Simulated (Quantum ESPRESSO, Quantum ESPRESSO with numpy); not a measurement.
# AlGa3N4 (ordered alloy, x = 0.75, cubic ordering, run in its primitive cell, cell built by hand): band edges, effective masses and transport, part 7 of 7

How do electrons and holes move in AlGa3N4 (ordered alloy, x = 0.75, cubic ordering, run in its primitive cell, cell built by hand)? Find the band edges, their curvature and the transport coefficients against doping.

Quantum ESPRESSO 7.5; DFT PBEsol, scalar-relativistic, plane waves, GBRV ultrasoft pseudopotentials.

So far. Step 6 (Bands along a path): On this path the gap is direct, 2.31 eV, with the valence top at Γ and the conduction bottom at Γ. Step 7 (Curvature at the band edges): The refined gap is 2.307 eV, within a few meV of the value on the ground-state mesh. The valence top is threefold here, which spin–orbit coupling would split.

The structure was built from a prototype and need not be the compound's stable phase.

## (8) Transport from the interpolated bands (continued)

Rigid bands, constant relaxation time; rows that the mesh does not resolve are left out; x, y and z agree. Transport, by row, the first 40 of 46 rows:

| T (K) | doping (cm^-3, + holes) | mu - E_VBM (eV) | S x (uV/K) | sigma/tau x (1/(Ω m s)) | kappa_e/tau x (W/(m K s)) | S² sigma/tau x (W/(m K² s)) | R_H, B along z (cm³/C) | Lorenz number (1e-8 V²/K²) | conductivity mass (m_e) | minority/majority carriers | mean S with tau ~ 1/DOS (uV/K) |
| --- | --- | --- | --- | --- | --- | --- | --- | --- | --- | --- | --- |
| 300 | -1.00e21 | 3.381 | -17.7 | 6.19e19 | 4.66e14 | 1.94e10 | -0.0062 | 2.51 | 0.455 | 3.40e-58 | 24.1 |
| 300 | -3.00e20 | 2.907 | -17.7 | 2.50e19 | 1.80e14 | 7.82e9 | -0.0207 | 2.4 | 0.338 | 1.00e-49 | -2.9 |
| 300 | -1.00e20 | 2.63 | -33.5 | 1.01e19 | 7.29e13 | 1.13e10 | -0.0626 | 2.4 | 0.279 | 1.40e-44 | -14.4 |
| 300 | -3.00e19 | 2.46 | -66.4 | 3.47e18 | 2.35e13 | 1.53e10 | -0.208 | 2.26 | 0.244 | 3.30e-41 | -40.8 |
| 300 | -3.00e18 | 2.323 | -205.2 | 3.80e17 | 2.23e12 | 1.60e10 | -2.09 | 1.95 | 0.222 | 6.80e-38 | -163.2 |
| 300 | -1.00e18 | 2.287 | -292.9 | 1.28e17 | 7.27e11 | 1.10e10 | -6.27 | 1.89 | 0.22 | 8.00e-37 | -247.6 |
| 300 | -1.00e17 | 2.224 | -488 | 1.29e16 | 7.18e10 | 3.07e9 | -62.6 | 1.86 | 0.218 | 9.10e-35 | -441.1 |
| 300 | 1.00e17 | 0.1981 | 881.8 | 2.55e15 | 1.36e10 | 1.98e9 | 57.4 | 1.78 | 1.11 | 9.20e-35 | 846.1 |
| 300 | 1.00e18 | 0.1386 | 683.4 | 2.55e16 | 1.36e11 | 1.19e10 | 5.74 | 1.78 | 1.11 | 9.20e-37 | 647.7 |
| 300 | 3.00e18 | 0.1101 | 588.8 | 7.64e16 | 4.09e11 | 2.65e10 | 1.91 | 1.78 | 1.11 | 1.00e-37 | 553.2 |
| 300 | 1.00e19 | 0.0787 | 485.2 | 2.55e17 | 1.36e12 | 6.00e10 | 0.573 | 1.78 | 1.11 | 9.10e-39 | 449.8 |
| 300 | 3.00e19 | 0.0495 | 391.2 | 7.64e17 | 4.10e12 | 1.17e11 | 0.191 | 1.79 | 1.11 | 9.80e-40 | 356.4 |
| 300 | 1.00e20 | 0.0157 | 289.6 | 2.54e18 | 1.38e13 | 2.13e11 | 0.0568 | 1.81 | 1.11 | 8.00e-41 | 256.7 |
| 300 | 3.00e20 | -0.0204 | 200.8 | 7.62e18 | 4.24e13 | 3.07e11 | 0.0187 | 1.86 | 1.11 | 6.60e-42 | 173 |
| 300 | 1.00e21 | -0.0783 | 111.6 | 2.57e19 | 1.51e14 | 3.20e11 | 0.00562 | 1.96 | 1.1 | 2.10e-43 | 97.4 |
| 600 | -1.00e21 | 3.366 | -34.5 | 6.19e19 | 9.73e14 | 7.38e10 | -0.00622 | 2.62 | 0.455 | 3.20e-29 | 27.9 |
| 600 | -3.00e20 | 2.901 | -35.5 | 2.47e19 | 3.54e14 | 3.11e10 | -0.0209 | 2.38 | 0.342 | 8.60e-25 | -9.8 |
| 600 | -1.00e20 | 2.622 | -65.1 | 9.96e18 | 1.36e14 | 4.23e10 | -0.0626 | 2.27 | 0.283 | 5.80e-22 | -31.6 |
| 600 | -3.00e19 | 2.444 | -123.1 | 3.35e18 | 4.18e13 | 5.08e10 | -0.209 | 2.08 | 0.252 | 5.90e-20 | -80.7 |
| 600 | -1.00e19 | 2.346 | -198 | 1.17e18 | 1.37e13 | 4.59e10 | -0.628 | 1.94 | 0.24 | 1.20e-18 | -151.3 |
| 600 | -3.00e18 | 2.268 | -293.4 | 3.59e17 | 4.04e12 | 3.09e10 | -2.1 | 1.88 | 0.236 | 1.80e-17 | -244.1 |
| 600 | -1.00e18 | 2.207 | -385.5 | 1.20e17 | 1.34e12 | 1.79e10 | -6.29 | 1.86 | 0.234 | 1.80e-16 | -335.2 |
| 600 | -1.00e17 | 2.085 | -582.7 | 1.21e16 | 1.34e11 | 4.10e9 | -62.9 | 1.85 | 0.234 | 1.80e-14 | -531.9 |
| 600 | 1.00e17 | 0.4501 | 959.8 | 2.55e15 | 2.56e10 | 2.35e9 | 55.7 | 1.68 | 1.11 | 1.80e-14 | 930.5 |
| 600 | 1.00e18 | 0.331 | 761.4 | 2.55e16 | 2.56e11 | 1.48e10 | 5.57 | 1.68 | 1.11 | 1.80e-16 | 732.1 |
| 600 | 3.00e18 | 0.2741 | 666.8 | 7.64e16 | 7.68e11 | 3.40e10 | 1.86 | 1.68 | 1.11 | 2.00e-17 | 637.5 |
| 600 | 1.00e19 | 0.2117 | 563.1 | 2.55e17 | 2.56e12 | 8.07e10 | 0.557 | 1.68 | 1.11 | 1.80e-18 | 533.9 |
| 600 | 3.00e19 | 0.1543 | 468.6 | 7.64e17 | 7.70e12 | 1.68e11 | 0.186 | 1.68 | 1.11 | 2.00e-19 | 439.5 |
| 600 | 1.00e20 | 0.0899 | 365.3 | 2.55e18 | 2.58e13 | 3.40e11 | 0.0556 | 1.69 | 1.11 | 1.70e-20 | 336.8 |
| 600 | 3.00e20 | 0.027 | 272.1 | 7.64e18 | 7.88e13 | 5.66e11 | 0.0185 | 1.72 | 1.11 | 1.70e-21 | 244.8 |
| 600 | 1.00e21 | -0.0569 | 173.2 | 2.55e19 | 2.79e14 | 7.63e11 | 0.00551 | 1.83 | 1.11 | 1.00e-22 | 148.2 |
| 900 | -3.00e20 | 2.891 | -53.8 | 2.44e19 | 5.17e14 | 7.06e10 | -0.021 | 2.36 | 0.347 | 2.30e-16 | -16.7 |
| 900 | -1.00e20 | 2.607 | -95 | 9.72e18 | 1.89e14 | 8.76e10 | -0.063 | 2.16 | 0.29 | 2.70e-14 | -50.5 |
| 900 | -3.00e19 | 2.416 | -166.9 | 3.22e18 | 5.74e13 | 8.96e10 | -0.21 | 1.98 | 0.263 | 1.10e-12 | -115.8 |
| 900 | -1.00e19 | 2.298 | -249.4 | 1.11e18 | 1.90e13 | 6.93e10 | -0.631 | 1.89 | 0.253 | 1.50e-11 | -196 |
| 900 | -3.00e18 | 2.193 | -348.4 | 3.39e17 | 5.66e12 | 4.11e10 | -2.11 | 1.85 | 0.249 | 1.90e-10 | -293.8 |
| 900 | -1.00e18 | 2.104 | -441.6 | 1.14e17 | 1.88e12 | 2.21e10 | -6.32 | 1.84 | 0.248 | 1.80e-9 | -386.6 |
| 900 | -1.00e17 | 1.924 | -639.4 | 1.14e16 | 1.88e11 | 4.65e9 | -63.2 | 1.84 | 0.248 | 1.80e-7 | -584.2 |
| 900 | 1.00e17 | 0.7202 | 1005 | 2.52e15 | 3.84e10 | 2.54e9 | 54.3 | 1.7 | 1.12 | 1.80e-7 | 972.4 |
| 900 | 1.00e18 | 0.5416 | 806.8 | 2.52e16 | 3.84e11 | 1.64e10 | 5.43 | 1.69 | 1.12 | 1.80e-9 | 774.1 |

Mean of the diagonal. The Seebeck coefficient by p-type doping:

| p-type doping (cm^-3) | 300 K (μV/K) | 600 K (μV/K) | 900 K (μV/K) |
| --- | --- | --- | --- |
| 1.0e17 | 882 | 960 | 1005 |
| 1.0e18 | 683 | 761 | 807 |
| 3.0e18 | 589 | 667 | 712 |
| 1.0e19 | 485 | 563 | 608 |
| 3.0e19 | 391 | 469 | 514 |
| 1.0e20 | 290 | 365 | 410 |
| 3.0e20 | 201 | 272 | 317 |
| 1.0e21 | 112 | 173 | 216 |

The density of states has structure finer than the step of the table below, so its rows give means over 0.2 eV, whole bins alone (the curve runs from -1.5 to 3.8 eV). Peaks (eV: height): -0.92: 6.16, -0.64: 6.56.

Density of states against energy, zero at the valence-band maximum; means over each step:

energy (eV), density of states (states/eV/cell) and a bar:
```
     -1.4       5.26 ############################
     -1.2       5.50 #############################
     -1.0       5.60 ##############################
     -0.8       4.38 #######################
     -0.6       4.42 ########################
     -0.4       2.93 ################
     -0.2       1.99 ###########
      0.0       0.58 ###
      0.2       0.00 
      0.4       0.00 
      0.6       0.00 
      0.8       0.00 
      1.0       0.00 
      1.2       0.00 
      1.4       0.00 
      1.6       0.00 
      1.8       0.00 
      2.0       0.00 
      2.2       0.00 
      2.4       0.02 
      2.6       0.04 
      2.8       0.07 
      3.0       0.10 #
      3.2       0.13 #
      3.4       0.28 ##
      3.6       0.50 ###
```

Settings: bands on 12×12×12 points, 599 star functions (5 a point), sums on 77×77×77; no shift of the gap.

The thermal density-of-states mass of electrons, 0.21 mₑ, agrees with 0.21 mₑ from the curvature and the valley count.

## (9) Summary of results

```yaml
gap: 2.307 eV, direct
valence_band_maximum: Γ
conduction_band_minimum: Γ
electron_masses_m: 0.206, 0.206, 0.206
hole_masses_along_100_from_the_top_branch_down_m: 1.1, 1.1, 0.213
hole_masses_along_111_from_the_top_branch_down_m: 2.93, 2.93, 0.171
seebeck_coefficient_at_300_k_p_type_1e19_cm_minus3_x_y_z: 485, 485, 485 µV/K
```

In words: AlGa3N4 (ordered alloy, x = 0.75, cubic ordering, run in its primitive cell, cell built by hand) has a direct gap of 2.31 eV at this level, from Γ to Γ, with conductivity masses of 0.21 mₑ (from the curvature) for electrons and 1.1 mₑ (thermal average) for holes. The conduction valley is nearly isotropic. The valence top is 3-fold degenerate, so holes have several branches whose masses depend on direction. Spin–orbit coupling, left out here, would split a branch off, which lowers the hole density of states and the p-type Seebeck coefficient. At 1e20 cm⁻³ and 300 K the power factor over τ is larger for holes, by a factor of 19; equal relaxation times are assumed, which favours heavy bands. In a two-band k·p picture mₑ/m* = 1 + E_P/E_g, which gives a Kane energy of 9 eV: the mass scales with the gap, so a level that opens the gap makes the electrons heavier. Between 1e17 and 1e18 cm⁻³ the Seebeck coefficient of holes falls by 198 µV/K, the (k/e) ln 10 = 198 µV/K a decade of a non-degenerate gas. Semilocal functionals usually give gaps that are too small, and light masses that are too light along with them. Spin–orbit coupling is left out, which can shift and split bands of the heavier elements. One small ordered cell stands for the alloy; a random alloy has other splittings and another bowing.

Wall times in the study that this comes from, which may hold more runs than are used here (Quantum ESPRESSO's pw.x, PBEsol, AlGa3N4, 8 atoms, cutoff 45 Ry), all on 4 MPI ranks of Arm Neoverse V2, shared host:

| run | k-mesh | dense mesh | runs | wall time |
| --- | --- | --- | --- | --- |
| SCF | 4×4×4 | – | 1 | 9.7 s |
| cell relaxation | 6×6×6 | – | 1 | 76 s |
| SCF | 6×6×6 | – | 1 | 18 s |
| states at fixed density | 12×12×12 | 12×12×12 | 1 | 46 s |
| bands at fixed density | – | – | 2 | 28 to 62 s each |

Each time is that of one step. Some steps read the files of earlier runs, which need not all be listed here.

[Launcher and loader lines and one remark on files are left out of these logs.]

[Logs are printed without paths, hosts, clocks, repeated set-up lines and the standing remarks that a program may print on its own settings, such as how far it seeks lower states.]

[Hosts, paths, dates, database ids (printed as entryN), source tags and the programs' standing remarks are cut or masked in the printed files.]
